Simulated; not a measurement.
Computed results, one entry a study.

```cif
data_sreual4si4
_symmetry_space_group_name_H-M 'C2/m'
_symmetry_Int_Tables_number 12
_cell_length_a 16.3477
_cell_length_b 4.1845
_cell_length_c 7.2478
_cell_angle_alpha 90.000
_cell_angle_beta 116.318
_cell_angle_gamma 90.000
_cell_volume 444.41
loop_
_atom_site_label
_atom_site_type_symbol
_atom_site_symmetry_multiplicity
_atom_site_Wyckoff_symbol
_atom_site_fract_x
_atom_site_fract_y
_atom_site_fract_z
_atom_site_occupancy
Sr1 Sr 2 a 0.00000 0.00000 0.00000 1
Eu1 Eu 2 d 0.00000 0.50000 0.50000 1
Si1 Si 4 i 0.63618 0.50000 0.47068 1
Si2 Si 4 i 0.63668 0.00000 0.96888 1
Al1 Al 4 i 0.81335 0.50000 0.64672 1
Al2 Al 4 i 0.81324 0.00000 0.14662 1
_calc_subject 'SrEuAl4Si4 (Eu on 50 % of the Sr sites, one arrangement): unfolded bands'
_calc_method 'DFT, PBE+U, plane-wave PAW, default files, scalar-relativistic'
_calc_program 'unnamed code'
_calc_settings_of_one_run 'cutoff 420 eV, 6×4×4 k-mesh, Fermi-Dirac occupations, smearing width 0.05 eV, collinear spin, photon energies (21.2, 100, 1486.7, 5950, 9251.7) eV, gaussian fwhm 0.45 eV, lorentzian fwhm at zero 0.1 eV, lorentzian slope 0.08 eV per eV, sample temperature 300 K, light unpolarised, analyser angle 60 deg from the beam (unpolarised) or the polarisation (linear), emission gaussian fwhm 0.5 eV, DOS method Gaussian, spectral half width 0.05 eV, supercell matrix ([0, -2, 0], [-2, -2, 0], [0, 1, -1]), primitive lattice ([4.184519, 0.0, 0.0], [-2.09226, 3.6239, 0.0], [0.0, 0.0, 7.326581]) Å, paw, starting moments on Eu, summing to 14 μB'
_calc_cost '2 runs, 14 min in all on 4 threads of Intel Xeon Platinum 8375C at 2.90GHz (Ice Lake), shared host (the runs of this entry)'
_calc_notes 'The structure was built from a prototype and need not be the compound’s stable phase. The run is spin-polarised, with a total moment of 14.01 μB a cell (absolute 14.52). The program’s warnings: filled band counts differ across k points, gradients without spin orbit and moment headroom below auto. Band theory can’t give the multiplets or the screened and unscreened peaks that open f shells show in photoemission, so the f part is a rough guide. Spin–orbit coupling is left out, which matters for the heavy atoms here.'
_calc_least_gap_of_the_main_run_on_its_meshes_and_path 'under 0.05 eV or none'
_calc_weight_of_the_stored_levels_near_the_edges_6_ev_each_way_at_most_held_by_levels_of_under_half_a_state '10 %, in 8.8 levels a point'
_calc_strongest_listed_peak_within_13_ev_of_the_zero_at_1486p7_ev '1.9 eV binding, mostly Eu 4f'
_calc_strongest_listed_peak_within_13_ev_of_the_zero_at_21p2_ev '1.9 eV binding, mostly Eu 4f'
_calc_eu_4f_centre_of_the_filled_part '-1.93 eV (7.0 states an atom)'
```

[Logs are printed without paths, hosts, clocks, repeated set-up lines and the standing remarks that a program may print on its own settings, such as how far it seeks lower states.]

[Hosts, paths, dates, database ids (printed as entryN), source tags and the programs' standing remarks are cut or masked in the printed files.]

[Maps of the electrostatic potential energy from the program leave out the sawtooth potential of an applied field or a dipole correction, so their vacuum need not be flat; work functions include it.]
